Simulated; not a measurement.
Entries from a set of simulations; values are calculated unless marked as measured.

### AsN2, from a guessed structure to a relaxed one

The structure is tetragonal, space group I4/mcm (No. 140). The conventional cell has a = 4.785 Å, b = 4.785 Å, c = 5.620 Å, α = 90.00°, β = 90.00°, γ = 90.00°. Nearest to As lie 8 N at 2.45 Å. Nearest to N lie 1 N at 1.23 Å. Farther neighbours and most contacts between anions are not listed.

```xyz
6
Lattice="-2.3927 2.3927 2.8098 2.3927 -2.3927 2.8098 2.3927 2.3927 -2.8098" Properties=species:S:1:pos:R:3 pbc="T T T"
As    0.0000    0.0000    4.2148
As    0.0000    0.0000    1.4049
N     0.4341    1.9586    0.0000
N    -0.4341    1.9586    2.8098
N     1.9586    0.4341    2.8098
N     2.8268    0.4341    0.0000
```

| Property | Result |
| --- | --- |
| method | DFT, PBEsol, plane-wave PAW, files of the set soft_1, scalar-relativistic, no spin, cell and ions relaxed at zero pressure; PAW set soft_1 (and 1 further level or step) |
| program | unnamed code |
| settings of one run | cutoff 420 eV, 8×8×8 k-mesh, Fermi-Dirac occupations, smearing width 0.05 eV, PAW set soft 1 |
| cost | 2 runs, 46 s in all on 4 threads of Arm Neoverse N1, shared host (the runs of this entry) |
| notes | Bands cross the Fermi level, so it is a metal or semimetal at this level. |
| space group, relaxed | I4/mcm |
| conventional cell | a = 4.785, b = 4.785, c = 5.620 Å; α = 90.0°, β = 90.0°, γ = 90.0° |
| volume per atom | 10.72 Å³ (guess 9.98) |

AsN2 relaxes to I4/mcm with a = 4.785, b = 4.785 and c = 5.620 Å. The guessed volume was 7 % too small.

[Logs are printed without paths, hosts, clocks, repeated set-up lines and the standing remarks that a program may print on its own settings, such as how far it seeks lower states.]

[Hosts, paths, dates, database ids (printed as entryN), source tags and the programs' standing remarks are cut or masked in the printed files.]
